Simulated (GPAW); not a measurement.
Records of electronic-structure calculations.

## A GW chain in GPAW: TiSe2 (2H monolayer)

The cell holds 3 atoms: 1 Ti and 2 Se. Cell: a = 3.392 Å, b = 3.392 Å, c = 14.600 Å, α = 90.0°, β = 90.0°, γ = 120.0°. Vacuum lies along c.

```xyz
3
Lattice="3.3924 0.0000 0.0000 -1.6962 2.9379 0.0000 0.0000 0.0000 14.6000" Properties=species:S:1:pos:R:3
Ti    0.0000    1.9586    7.3000
Se    1.6962    0.9793    8.9032
Se    1.6962    0.9793    5.6968
```

* method: DFT, LDA, plane waves, PAW (and 1 further level or step)
* program: GPAW 26.7.0
* settings of one run: cutoff 550 eV, GPAW PAW setups 1.2.1 data release, 9×9×1 k-mesh
* cost: 5 runs, 6 min in all on 8 MPI ranks of Arm Neoverse V1, shared host (the runs of this entry)
* notes: Values taken over the cell’s volume include its vacuum. The start is a generated structure, not a measured one. Limits: no spin-orbit coupling. Bands and cutoff are finite, so the gap is not at the basis limit. The miss can reach some tenths of an eV and take either sign; the mesh is an error of its own.
* LDA gap: 0.36 eV, indirect
* G0W0 gap on the mesh: 0.91 eV
* GW settings: 12×12×1 mesh, 109 bands, screening to 48 eV, full frequency, Hilbert transform
* known limits: not at the basis limit; no spin-orbit coupling

G0W0 moves the gap on the mesh from 0.36 eV to 0.91 eV (+0.54 eV), with Z of 0.65 and 0.65 at the edges. Only 3 of the mesh's irreducible points were corrected, so a valley elsewhere could overtake.

[Paths, hosts, dates, memory and timing lines, banners, echoed tables and standing remarks are left out of the program output.]

[Logs are printed without paths, hosts, clocks, repeated set-up lines and the standing remarks that a program may print on its own settings, such as how far it seeks lower states.]

[Runs of the session that timed out or met a known fault of the program may be left out.]

[Hosts, paths, dates, database ids (printed as entryN), source tags and the programs' standing remarks are cut or masked in the printed files.]
